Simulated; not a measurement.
# Cl on Al(111): change of the work function, part 2 of 5

Aim: the work function of Al(111) at several coverages of Cl (fcc site), and the dipole that each adsorbate carries.

Plane-wave DFT, PBE-D3(BJ), built-in PAW.

So far, work function, upper face (eV): step 2 (the clean slab) 4.00.

### 3. Adsorbate added, k-mesh 4×4×1, coverage 0.111 ML

System of this step: Cl/Al(111). The cell holds 37 atoms: 36 Al and 1 Cl. Cell: a = 8.591 Å, b = 8.591 Å, c = 26.529 Å, α = 90.0°, β = 90.0°, γ = 60.0°. Vacuum lies along c.

The clean slab as it ended is repeated in the plane and the adsorbate is set on one face; the cell's size fixes the coverage, and the k-mesh shrinks with it to keep the sampling density about even. Adsorbate and upper layers relax, since the dipole depends on the height.

Contents of input.yaml:

```yaml
crystal:
  lattice:
    - [8.5913473915, 0.0, 0.0]
    - [4.2956736957, 7.4403250937, 0.0]
    - [0.0, 0.0, 26.5293681529]
  atoms:
    - { symbol: Al, position: [0.0, 0.0, 0.3392466774] }
    - { symbol: Al, position: [0.1111111111, 0.1111111111, 0.4273855497] }
    - { symbol: Al, position: [0.2222222222, 0.2222222222, 0.5118003754] }
    - { symbol: Al, position: [0.0, 0.0, 0.5982575887] }
    - { symbol: Al, position: [0.0, 0.3333333333, 0.3392466774] }
    - { symbol: Al, position: [0.1111111111, 0.4444444444, 0.4273855497] }
    - { symbol: Al, position: [0.2222222222, 0.5555555556, 0.5118003754] }
    - { symbol: Al, position: [0.0, 0.3333333333, 0.5982575887] }
    - { symbol: Al, position: [0.0, 0.6666666667, 0.3392466774] }
    - { symbol: Al, position: [0.1111111111, 0.7777777778, 0.4273855497] }
    - { symbol: Al, position: [0.2222222222, 0.8888888889, 0.5118003754] }
    - { symbol: Al, position: [0.0, 0.6666666667, 0.5982575887] }
    - { symbol: Al, position: [0.3333333333, 0.0, 0.3392466774] }
    - { symbol: Al, position: [0.4444444444, 0.1111111111, 0.4273855497] }
    - { symbol: Al, position: [0.5555555556, 0.2222222222, 0.5118003754] }
    - { symbol: Al, position: [0.3333333333, 0.0, 0.5982575887] }
    - { symbol: Al, position: [0.3333333333, 0.3333333333, 0.3392466774] }
    - { symbol: Al, position: [0.4444444444, 0.4444444444, 0.4273855497] }
    - { symbol: Al, position: [0.5555555556, 0.5555555556, 0.5118003754] }
    - { symbol: Al, position: [0.3333333333, 0.3333333333, 0.5982575887] }
    - { symbol: Al, position: [0.3333333333, 0.6666666667, 0.3392466774] }
    - { symbol: Al, position: [0.4444444444, 0.7777777778, 0.4273855497] }
    - { symbol: Al, position: [0.5555555556, 0.8888888889, 0.5118003754] }
    - { symbol: Al, position: [0.3333333333, 0.6666666667, 0.5982575887] }
    - { symbol: Al, position: [0.6666666667, 0.0, 0.3392466774] }
    - { symbol: Al, position: [0.7777777778, 0.1111111111, 0.4273855497] }
    - { symbol: Al, position: [0.8888888889, 0.2222222222, 0.5118003754] }
    - { symbol: Al, position: [0.6666666667, 0.0, 0.5982575887] }
    - { symbol: Al, position: [0.6666666667, 0.3333333333, 0.3392466774] }
    - { symbol: Al, position: [0.7777777778, 0.4444444444, 0.4273855497] }
    - { symbol: Al, position: [0.8888888889, 0.5555555556, 0.5118003754] }
    - { symbol: Al, position: [0.6666666667, 0.3333333333, 0.5982575887] }
    - { symbol: Al, position: [0.6666666667, 0.6666666667, 0.3392466774] }
    - { symbol: Al, position: [0.7777777778, 0.7777777778, 0.4273855497] }
    - { symbol: Al, position: [0.8888888889, 0.8888888889, 0.5118003754] }
    - { symbol: Al, position: [0.6666666667, 0.6666666667, 0.5982575887] }
    - { symbol: Cl, position: [0.1111111111, 0.1111111111, 0.6607533226] }
kpoints:
  mp_grid: { grid: [4, 4, 1] }
hamiltonian:
  xc: pbe
  dispersion: d3bj
scf:
  occupations: { method: fermi_dirac, width: 0.1 }
  convergence: { dr2_threshold: 1.0e-08 }
efield:
  axis: 3
  dipole_correction: true
  ramp_position: 0.97
  ramp_width: 0.06
relax:
  f_tol: 0.02
  max_steps: 60
  constraints:
    - { sites: [0, 1, 4, 5, 8, 9, 12, 13, 16, 17, 20, 21, 24, 25, 28, 29, 32, 33] }
output:
  bader: true
  write_potential: true
  write_density: true
  volumetric_format: npy
```

The run is started by

```
$ dft run input.yaml --threads 4 --pin off --max-ram 6144MiB --backend cpu --events-out ev --progress --plain --runs-dir out
```

Numbers of over 12 decimals in the logs are rounded to 6 here.

The log of the run:

```text
[...]
Crystal: 37 atoms, lattice volume = 1695.821 Å³
Basis set: ecut = 420 eV, 33167 PW (Γ), exchange–correlation on 120×120×360 points (8 copies of the dense FFT grid, shifted against one another)
Bands: 95, of which v1, the nominal top of the filled ones, is band 58 counted from 1 (57 counted from 0)
Symmetry: 6 space group operations
[...]
k-points: 4 of 16 (time reversal used)
[...]
SCF iter   1: F=—  HF=-20433.848277 eV  |F-HF|=—  |Δ(HF+E_count)|=         —  Δρ=1.58e-3  dr2=6.27e-1  ethr=1.77e-3  p=0.005 e·Å  D=5.10e-4 V/Å  ΔV_dip=-0.01 eV  dr2_dipole=2.76e-3  V_vac-E_F(+/−)=3.94/3.96 eV  ⟨swp⟩=12.5  Hψ=2469  notcnv=0  defer=6
[...]
SCF iter   8: F=-20433.803275 eV  HF=-20433.803275 eV  |F-HF|=1.89e-8  |Δ(HF+E_count)|=   7.56e-8  Δρ=3.84e-7  dr2=6.02e-9  ethr=8.70e-12  p=0.080 e·Å  D=8.53e-3 V/Å  ΔV_dip=-0.23 eV  dr2_dipole=1.71e-9  V_vac-E_F(+/−)=3.77/4.00 eV  ⟨swp⟩=9.8  Hψ=2955  notcnv=0
SCF 1 converged in 8 iterations: F = -20433.803275 eV  dr2 = 6.02e-9
[...]
relax step   1: F+E_penalty+E_count = -20433.80327532 eV  Δ(F+E_penalty+E_count) = +0.000e0 eV  max|allowed force component| = 2.463e0 eV/Å  Δτ_max = 0.0000 Å  (8 SCF iters, accepted)
[...]
SCF iter   8: F=-20434.127404 eV  HF=-20434.127404 eV  |F-HF|=1.20e-8  |Δ(HF+E_count)|=   7.56e-8  Δρ=2.37e-7  dr2=1.89e-9  ethr=8.70e-12  p=0.034 e·Å  D=3.67e-3 V/Å  ΔV_dip=-0.10 eV  dr2_dipole=2.33e-11  V_vac-E_F(+/−)=3.90/4.00 eV  ⟨swp⟩=10.5  Hψ=2462  notcnv=0
SCF 2 converged in 8 iterations: F = -20434.127404 eV  dr2 = 1.89e-9
[...]
relax step   2: F+E_penalty+E_count = -20434.12740433 eV  Δ(F+E_penalty+E_count) = -3.241e-1 eV  max|allowed force component| = 1.243e0 eV/Å  Δτ_max = 0.0748 Å  (8 SCF iters, accepted)
SCF iter   1: F=—  HF=-20434.307894 eV  |F-HF|=—  |Δ(HF+E_count)|=         —  Δρ=1.91e-3  dr2=2.33e-1  ethr=1.70e-3  p=0.034 e·Å  D=3.67e-3 V/Å  ΔV_dip=-0.10 eV  dr2_dipole=4.98e-2  V_vac-E_F(+/−)=3.91/4.01 eV  ⟨swp⟩=4.5  Hψ=973  notcnv=0  defer=17
[...]
SCF iter   8: F=-20434.258282 eV  HF=-20434.258282 eV  |F-HF|=1.40e-8  |Δ(HF+E_count)|=   7.10e-8  Δρ=2.41e-7  dr2=1.71e-9  ethr=8.70e-12  p=-0.046 e·Å  D=-4.96e-3 V/Å  ΔV_dip=0.13 eV  dr2_dipole=2.31e-11  V_vac-E_F(+/−)=4.11/3.98 eV  ⟨swp⟩=10.8  Hψ=2565  notcnv=0
SCF 3 converged in 8 iterations: F = -20434.258282 eV  dr2 = 1.71e-9
[...]
relax step   3: F+E_penalty+E_count = -20434.25828218 eV  Δ(F+E_penalty+E_count) = -1.309e-1 eV  max|allowed force component| = 3.366e-1 eV/Å  Δτ_max = 0.2000 Å  (8 SCF iters, accepted)
[...]
relax step   4: F+E_penalty+E_count = -20434.27262534 eV  Δ(F+E_penalty+E_count) = -1.434e-2 eV  max|allowed force component| = 2.538e-2 eV/Å  Δτ_max = 0.0816 Å  (8 SCF iters, accepted)
SCF iter   1: F=—  HF=-20434.273253 eV  |F-HF|=—  |Δ(HF+E_count)|=         —  Δρ=1.36e-4  dr2=1.35e-3  ethr=1.79e-5  p=-0.093 e·Å  D=-9.87e-3 V/Å  ΔV_dip=0.26 eV  dr2_dipole=1.83e-4  V_vac-E_F(+/−)=4.23/3.97 eV  ⟨swp⟩=2.2  Hψ=714  notcnv=0  defer=18
[...]
SCF iter   7: F=-20434.272977 eV  HF=-20434.272977 eV  |F-HF|=3.95e-9  |Δ(HF+E_count)|=   4.19e-8  Δρ=1.55e-7  dr2=7.45e-10  ethr=8.70e-12  p=-0.087 e·Å  D=-9.25e-3 V/Å  ΔV_dip=0.25 eV  dr2_dipole=7.60e-12  V_vac-E_F(+/−)=4.22/3.97 eV  ⟨swp⟩=9.0  Hψ=2166  notcnv=0
SCF 5 converged in 7 iterations: F = -20434.272977 eV  dr2 = 7.45e-10
relax step   5: F+E_penalty+E_count = -20434.27297749 eV  Δ(F+E_penalty+E_count) = -3.522e-4 eV  max|allowed force component| = 3.401e-3 eV/Å  Δτ_max = 0.0121 Å  (7 SCF iters, accepted)
NSCF: frozen V_eff on 4 k-points
[...]
SCF converged after 7 iterations
Free energy (F): -20434.272977 eV
[...]
Internal energy: -20433.765914 eV  (E = F + TS)
E sigma→0 (E₀):  -20434.019446 eV
Entropy (-TS):   -0.507063 eV (-13.704 meV/atom)
Fermi energy:    0.301713 eV
Dipole field:    D = -0.009246 V/Å  (p = -0.086650 e·Å, saw-weighted, corrected)
Work function:   Φ+ = 4.2200 eV   Φ− = 3.9747 eV
[...]
--- Forces (eV/Å), atoms counted from 1 ---
  atom   1  Al     0.04819736     0.02782676     0.07739259
  atom   2  Al     0.00000000     0.00000000    -0.09136433
  atom   3  Al    -0.00227942    -0.00131603     0.00268211
  atom   4  Al    -0.00191982    -0.00110841    -0.00273987
  atom   5  Al     0.00000000    -0.05565351     0.07739259
  atom   6  Al    -0.02323960    -0.08681322    -0.13091635
  atom   7  Al    -0.00044781     0.00025854    -0.00102421
  atom   8  Al    -0.00000000     0.00221681    -0.00273987
  atom   9  Al     0.02503745    -0.01445538     0.15840406
  atom  10  Al     0.06356265     0.06353269    -0.13091635
  atom  11  Al    -0.00000000     0.00263205     0.00268211
  atom  12  Al     0.00053107    -0.00030661     0.00113971
  atom  13  Al    -0.04819736     0.02782676     0.07739259
  atom  14  Al    -0.08680225     0.02328052    -0.13091635
  atom  15  Al     0.00000000    -0.00051708    -0.00102421
  atom  16  Al     0.00191982    -0.00110841    -0.00273987
  atom  17  Al    -0.04460754    -0.02575417     0.10366914
  atom  18  Al     0.00000000     0.00000000    -0.03891612
  atom  19  Al     0.00044781     0.00025854    -0.00102421
  atom  20  Al     0.00040989     0.00023665     0.00014581
  atom  21  Al    -0.00000000     0.05150835     0.10366914
  atom  22  Al    -0.06356265     0.06353269    -0.13091635
  atom  23  Al    -0.00056382     0.00032552    -0.00148505
  atom  24  Al     0.00000000    -0.00047330     0.00014581
  atom  25  Al    -0.00000000     0.02891076     0.15840406
  atom  26  Al     0.08680225     0.02328052    -0.13091635
  atom  27  Al     0.00227942    -0.00131603     0.00268211
  atom  28  Al    -0.00000000     0.00061322     0.00113971
  atom  29  Al     0.04460754    -0.02575417     0.10366914
  atom  30  Al     0.02323960    -0.08681322    -0.13091635
  atom  31  Al     0.00000000    -0.00065105    -0.00148505
  atom  32  Al    -0.00040989     0.00023665     0.00014581
  atom  33  Al    -0.02503745    -0.01445538     0.15840406
  atom  34  Al     0.00000000     0.00000000    -0.10218825
  atom  35  Al     0.00056382     0.00032552    -0.00148505
  atom  36  Al    -0.00053107    -0.00030661     0.00113971
  atom  37  Cl     0.00000000     0.00000000     0.00340092
  max |Σ_I F_I| component: 1.30e-5 eV/Å
--- Band table (eV) ---
  k-point 0: bands = [... 54 lower, -0.2541, -0.1793, -0.1793, -0.1784, -0.0806, -0.0774, -0.0774, 0.6346, ... 33 higher]
  k-point 1: bands = [... 54 lower, -0.0549, -0.0364, 0.0565, 0.0761, 0.1186, 0.2589, 0.3895, 0.5799, ... 33 higher]
  k-point 2: bands = [... 54 lower, 0.3302, 0.4495, 0.4797, 0.4922, 0.5353, 0.5755, 0.6372, 0.8166, ... 33 higher]
  k-point 3: bands = [... 54 lower, 0.0006, 0.3070, 0.3308, 0.5136, 0.5962, 0.7077, 0.7654, 0.7890, ... 33 higher]
--- Relaxed structure (5 steps of the walk, 5 accepted, 0 SCFs on fresh bases) ---
  F+E_penalty+E_count = -20434.27297749 eV   max|allowed force component| = 3.401e-3 eV/Å
  atoms:
    - { symbol: Al, position: [1.1111113280699718e-11, 1.1111113280699722e-11, 0.3392466774] }
    - { symbol: Al, position: [0.111111, 0.111111, 0.4273855497] }
    - { symbol: Al, position: [0.220955, 0.220955, 0.512701] }
    - { symbol: Al, position: [-0.00477664, -0.00477664, 0.598619] }
    - { symbol: Al, position: [1.1111084274872951e-11, 0.333333, 0.3392466774] }
    - { symbol: Al, position: [0.111111, 0.444444, 0.4273855497] }
    - { symbol: Al, position: [0.221346, 0.555994, 0.511770] }
    - { symbol: Al, position: [-0.00477664, 0.342887, 0.598619] }
    - { symbol: Al, position: [-2.2222224060897133e-11, 0.666667, 0.3392466774] }
    - { symbol: Al, position: [0.111111, 0.777778, 0.4273855497] }
    - { symbol: Al, position: [0.220955, 0.891423, 0.512701] }
    - { symbol: Al, position: [-0.00063693, 0.666985, 0.598787] }
    - { symbol: Al, position: [0.333333, 1.1111113280699722e-11, 0.3392466774] }
    - { symbol: Al, position: [0.444444, 0.111111, 0.4273855497] }
    - { symbol: Al, position: [0.555994, 0.221346, 0.511770] }
    - { symbol: Al, position: [0.342887, -0.00477664, 0.598619] }
    - { symbol: Al, position: [0.333333, 0.333333, 0.3392466774] }
    - { symbol: Al, position: [0.444444, 0.444444, 0.4273855497] }
    - { symbol: Al, position: [0.555994, 0.555994, 0.511770] }
    - { symbol: Al, position: [0.333652, 0.333652, 0.597524] }
    - { symbol: Al, position: [0.333333, 0.666667, 0.3392466774] }
    - { symbol: Al, position: [0.444444, 0.777778, 0.4273855497] }
    - { symbol: Al, position: [0.555668, 0.888833, 0.511288] }
    - { symbol: Al, position: [0.333652, 0.666029, 0.597524] }
    - { symbol: Al, position: [0.666667, -2.2222204306928902e-11, 0.3392466774] }
    - { symbol: Al, position: [0.777778, 0.111111, 0.4273855497] }
    - { symbol: Al, position: [0.891423, 0.220955, 0.512701] }
    - { symbol: Al, position: [0.666985, -0.00063693, 0.598787] }
    - { symbol: Al, position: [0.666667, 0.333333, 0.3392466774] }
    - { symbol: Al, position: [0.777778, 0.444444, 0.4273855497] }
    - { symbol: Al, position: [0.888833, 0.555668, 0.511288] }
    - { symbol: Al, position: [0.666029, 0.333652, 0.597524] }
    - { symbol: Al, position: [0.666667, 0.666667, 0.3392466774] }
    - { symbol: Al, position: [0.777778, 0.777778, 0.4273855497] }
    - { symbol: Al, position: [0.888833, 0.888833, 0.511288] }
    - { symbol: Al, position: [0.666985, 0.666985, 0.598787] }
    - { symbol: Cl, position: [0.111111, 0.111111, 0.673297] }
--- Bader charges: 37 sites ---
  site symbol  charge [e]  shift [e]
     0     Al      0.0119     0.0000
     1     Al      0.0112     0.0000
     2     Al      0.0562     0.0000
     3     Al      0.2338     0.0004
     4     Al      0.0119     0.0000
     5     Al     -0.0264     0.0000
     6     Al     -0.0233     0.0000
     7     Al      0.2338     0.0004
     8     Al      0.0326     0.0000
     9     Al     -0.0264     0.0000
    10     Al      0.0562     0.0000
    11     Al      0.0497     0.0000
    12     Al      0.0119     0.0000
    13     Al     -0.0264     0.0000
    14     Al     -0.0233     0.0000
    15     Al      0.2338     0.0004
    16     Al      0.0263     0.0000
    17     Al     -0.0142     0.0000
    18     Al     -0.0233     0.0000
    19     Al      0.0112     0.0000
    20     Al      0.0263     0.0000
    21     Al     -0.0264     0.0000
    22     Al     -0.0583     0.0000
    23     Al      0.0112     0.0000
    24     Al      0.0326     0.0000
    25     Al     -0.0264     0.0000
    26     Al      0.0562     0.0000
    27     Al      0.0497     0.0000
    28     Al      0.0263     0.0000
    29     Al     -0.0264     0.0000
    30     Al     -0.0583     0.0000
    31     Al      0.0112     0.0000
    32     Al      0.0326     0.0000
    33     Al      0.0076     0.0000
    34     Al     -0.0583     0.0000
    35     Al      0.0497     0.0000
    36     Cl     -0.8665     0.0013
  estimated error of the sums over rays = 3.9e-4 e
```

Run time: 3.4 min. Hardware: 4 threads of Intel Xeon Platinum 8259CL at 2.50GHz (Skylake/Cascade Lake), shared host; peak memory 3.2 GiB.

This run has no spin polarisation although its electron count is odd.

Relaxation path:

| step | energy less that of the first step (eV) | largest force component (eV/Å) |
| --- | --- | --- |
| 1 | 0.0000 | 2.4628 |
| 2 | -0.3241 | 1.2431 |
| 3 | -0.4550 | 0.3366 |
| 4 | -0.4694 | 0.0254 |
| 5 | -0.4697 | 0.0034 |

The run keeps the 6 symmetry operations that it works with, so distortions that break them were not tested.

The atoms that moved most (Å):

| atom | dx | dy | dz | length |
| --- | --- | --- | --- | --- |
| Cl37 | 0.000 | 0.000 | 0.333 | 0.333 |
| Al8 | 0.000 | 0.071 | 0.010 | 0.072 |
| Al16 | 0.062 | -0.036 | 0.010 | 0.072 |
| Al4 | -0.062 | -0.036 | 0.010 | 0.072 |
| Al3 | -0.016 | -0.009 | 0.024 | 0.030 |
| Al27 | 0.016 | -0.009 | 0.024 | 0.030 |
| Al11 | 0.000 | 0.019 | 0.024 | 0.030 |
| Al20 | 0.004 | 0.002 | -0.019 | 0.020 |

Final coordinates:

```xyz
37
Lattice="8.5913 0.0000 0.0000 4.2957 7.4403 0.0000 0.0000 0.0000 26.5294" Properties=species:S:1:pos:R:3
Al    0.0000    0.0000    9.0000
Al    1.4319    0.8267   11.3383
Al    2.8475    1.6440   13.6016
Al   -0.0616   -0.0355   15.8810
Al    1.4319    2.4801    9.0000
Al    2.8638    3.3068   11.3383
Al    4.2900    4.1368   13.5769
Al    1.4319    2.5512   15.8810
Al    2.8638    4.9602    9.0000
Al    4.2957    5.7869   11.3383
Al    5.7276    6.6325   13.6016
Al    2.8597    4.9626   15.8854
Al    2.8638    0.0000    9.0000
Al    4.2957    0.8267   11.3383
Al    5.7276    1.6469   13.5769
Al    2.9253   -0.0355   15.8810
Al    4.2957    2.4801    9.0000
Al    5.7276    3.3068   11.3383
Al    7.1651    4.1368   13.5769
Al    4.2998    2.4825   15.8519
Al    5.7276    4.9602    9.0000
Al    7.1595    5.7869   11.3383
Al    8.5921    6.6132   13.5642
Al    5.7276    4.9555   15.8519
Al    5.7276    0.0000    9.0000
Al    7.1595    0.8267   11.3383
Al    8.6077    1.6440   13.6016
Al    5.7276   -0.0047   15.8854
Al    7.1595    2.4801    9.0000
Al    8.5913    3.3068   11.3383
Al   10.0232    4.1344   13.5642
Al    7.1553    2.4825   15.8519
Al    8.5913    4.9602    9.0000
Al   10.0232    5.7869   11.3383
Al   11.4544    6.6132   13.5642
Al    8.5955    4.9626   15.8854
Cl    1.4319    0.8267   17.8621
```

Numbers from this step:

| Property | Result |
| --- | --- |
| energy at zero smearing | -20434.0194 eV |
| work function, upper face | 4.220 eV |
| work function, lower face | 3.975 eV |
| dipole along the normal | -0.08665 e·Å |
| step between the vacuum levels | 0.2453 eV |

Running mean over 2.338 Å of the planar mean; the ramp of the sawtooth is left out. Electron's electrostatic potential energy less the Fermi level against z:

z (Å), electron's electrostatic potential energy less the Fermi level (eV) and a bar from the least value:
```
      3.5       3.97 #############################
      4.0       3.97 #############################
      4.5       3.97 #############################
      5.0       3.97 #############################
      5.5       3.95 #############################
      6.0       3.88 #############################
      6.5       3.65 ############################
      7.0       2.87 ##########################
      7.5       0.97 ###################
      8.0      -1.39 ############
      8.5      -3.49 #####
      9.0      -4.42 ##
      9.5      -4.57 #
     10.0      -4.59 #
     10.5      -4.61 #
     11.0      -4.63 #
     11.5      -4.73 #
     12.0      -4.96 
     12.5      -5.00 
     13.0      -4.93 
     13.5      -4.73 #
     14.0      -4.75 #
     14.5      -4.81 #
     15.0      -4.80 #
     15.5      -4.73 #
     16.0      -4.45 ##
     16.5      -3.43 #####
     17.0      -1.53 ###########
     17.5       0.65 ##################
     18.0       2.32 ########################
     18.5       3.06 ##########################
     19.0       3.59 ############################
     19.5       4.01 #############################
     20.0       4.18 ##############################
     20.5       4.21 ##############################
     21.0       4.22 ##############################
     21.5       4.22 ##############################
     22.0       4.22 ##############################
     22.5       4.22 ##############################
     23.0       4.22 ##############################
```

The relaxation took 5 steps and lowered the energy by 0.47 eV; the largest force on the free atoms ends at 0.0034 eV/Å.

The covered face has 4.22 eV, +0.22 eV against the clean one; the bare back face has moved by -0.01 eV, a measure of how thin the slab is.

(Part 2 of 5 ends here.)

[Logs are printed without paths, hosts, clocks, repeated set-up lines and the standing remarks that a program may print on its own settings, such as how far it seeks lower states.]

[Hosts, paths, dates, database ids (printed as entryN), source tags and the programs' standing remarks are cut or masked in the printed files.]

[Maps of the electrostatic potential energy from the program leave out the sawtooth potential of an applied field or a dipole correction, so their vacuum need not be flat; planar profiles and work functions include it.]
